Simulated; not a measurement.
Records of electronic-structure calculations.

1T-BiSCl monolayer in a perpendicular field. The cell holds 3 atoms: 1 Cl, 1 Bi and 1 S. Cell: a = 4.015 Å, b = 4.015 Å, c = 21.218 Å, α = 90.0°, β = 90.0°, γ = 120.0°. Vacuum lies along c. The calculation used plane-wave DFT, PBE-D3(BJ), built-in PAW (and 1 further level or step), with cutoff 420 eV, 12×12×1 k-mesh, smearing width 0.02585 eV, 1 layers, stack 1T-BiSCl monolayer in one of its runs. The gap without field is 1.87 eV, the ionisation energy, upper face is 6.69 eV and the electron affinity, upper face is 4.82 eV. The step between the vacuum levels is -0.287 eV. The equivalent conductor thickness, atoms held is 4.68 Å. It took 4 runs, 55 s in all on 2 threads of Intel Xeon 6975P-C (Granite Rapids), shared host (the runs of this entry). The induced dipole equals that of a perfect conductor 4.68 Å thick, while the outer atoms lie 3.22 Å apart; an out-of-plane ε follows only once a thickness t is chosen, by 1 − 1/ε = 4.68 Å / t. The two faces differ: the vacuum level above lies 0.29 eV lower than the one below. The program's warnings: xc potential rough in thin density. Semilocal functionals give gaps that are too small, and excitons are not included. Spin-orbit coupling is left out, which matters for the bands of elements this heavy.

[Hosts, paths, dates, database ids (printed as entryN), source tags and the programs' standing remarks are cut or masked in the printed files.]

[Maps of the electrostatic potential energy from the program leave out the sawtooth potential of an applied field or a dipole correction, so their vacuum need not be flat; planar profiles and work functions include it.]
